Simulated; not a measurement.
Records of electronic-structure calculations. Some values are withheld and marked by numbers in brackets.

### Ag wire along [100], 45 atoms a period: bands along the axis

The cell holds 45 atoms: 45 Ag. Its edges and angles: a = 19.250 Å, b = 19.250 Å, c = 4.001 Å, α = 90.0°, β = 90.0°, γ = 90.0°. Vacuum lies along a and b. The structure's axis is c.

```
method                                                      : DFT PBE, plane waves, PAW; relaxation of a wire's period; PAW set soft_1 (and 1 further level or step)
program                                                     : unnamed code
settings of one run                                         : cutoff 420 eV, 1×1×20 k-mesh, Fermi-Dirac occupations, smearing width 0.05 eV, PAW set soft 1
cost                                                        : 2 runs, 34 s in all on 1 × NVIDIA GB200 with 16 threads of Arm Neoverse V2, shared host (the runs of this entry)
notes                                                       : Values taken over the cell’s volume include its vacuum. The program’s warnings: band table not solved further.
cell length, PBE                                            : 4.001 Å
ballistic conductance by band crossings, a lower bound, PBE : [1]
```

## Ni wire along [110], 23 atoms a period: bands along the axis

The cell holds 23 atoms: 23 Ni. Cell: a = 17.360 Å, b = 16.756 Å, c = 2.440 Å, α = 90.0°, β = 90.0°, γ = 90.0°. Vacuum lies along a and b. The structure's axis is c.

```
method                                                      : DFT PBE, plane waves, PAW; relaxation of a wire's period; PAW set soft_1 (and 1 further level or step)
program                                                     : unnamed code
settings of one run                                         : cutoff 420 eV, 1×1×33 k-mesh, Fermi-Dirac occupations, smearing width 0.05 eV, collinear spin, PAW set soft 1, starting moments on Ni, summing to 18.4 μB
cost                                                        : 2 runs, 52 s in all on 1 × NVIDIA GB200 with 16 threads of Arm Neoverse V2, shared host (the runs of this entry)
notes                                                       : The run is spin-polarised, with a total moment of 15.77 μB a cell (absolute 18.04). Values taken over the cell’s volume include its vacuum. The program’s warnings: band table not solved further. No search over magnetic orders was made; another may lie lower.
cell length, PBE                                            : 2.440 Å
absolute moment, PBE                                        : 18.0 μB
ballistic conductance by band crossings, a lower bound, PBE : 16.5 G₀
```

Under PBE the cell's length is 2.44 Å, the absolute moment is 18.04 μB a cell, and the bands cross the Fermi level 33 times between Γ and Z, which gives a perfect wire at least 16.5 G₀ (opposite crossings within one step of the path cancel in such a count). In the perfect wire the moments were started parallel, and no opposed start was run.

**Ir wire along [110], 23 atoms a period: bands along the axis**

The cell holds 23 atoms: 23 Ir. Cell: a = 18.410 Å, b = 17.746 Å, c = 2.678 Å, α = 90.0°, β = 90.0°, γ = 90.0°. Vacuum lies along a and b. The structure's axis is c.

```
method                                                      : DFT PBE, plane waves, PAW; relaxation of a wire's period; PAW set soft_1 (and 1 further level or step)
program                                                     : unnamed code
settings of one run                                         : cutoff 420 eV, 1×1×30 k-mesh, Fermi-Dirac occupations, smearing width 0.05 eV, PAW set soft 1
cost                                                        : 2 runs, 18 s in all on 1 × NVIDIA GB200 with 16 threads of Arm Neoverse V2, shared host (the runs of this entry)
notes                                                       : Values taken over the cell’s volume include its vacuum. The program’s warnings: band table not solved further. Spin-orbit coupling is left out. Spin-orbit coupling is left out, which matters for the bands of heavy atoms.
cell length, PBE                                            : 2.678 Å
ballistic conductance by band crossings, a lower bound, PBE : [2]
```

Fill in the bracketed values.

[1] ballistic conductance by band crossings, a lower bound, PBE (Ag wire along [100], 45 atoms a period): 14 G₀. Under PBE the cell's length is 4.00 Å, and the bands cross the Fermi level 14 times between Γ and Z, which gives a perfect wire at least 14 G₀ (opposite crossings within one step of the path cancel in such a count).
[2] ballistic conductance by band crossings, a lower bound, PBE (Ir wire along [110], 23 atoms a period): 25 G₀. Under PBE the cell's length is 2.68 Å, and the bands cross the Fermi level 25 times between Γ and Z, which gives a perfect wire at least 25 G₀ (opposite crossings within one step of the path cancel in such a count).

[Logs are printed without paths, hosts, clocks, repeated set-up lines and the standing remarks that a program may print on its own settings, such as how far it seeks lower states.]

[Hosts, paths, dates, database ids (printed as entryN), source tags and the programs' standing remarks are cut or masked in the printed files.]
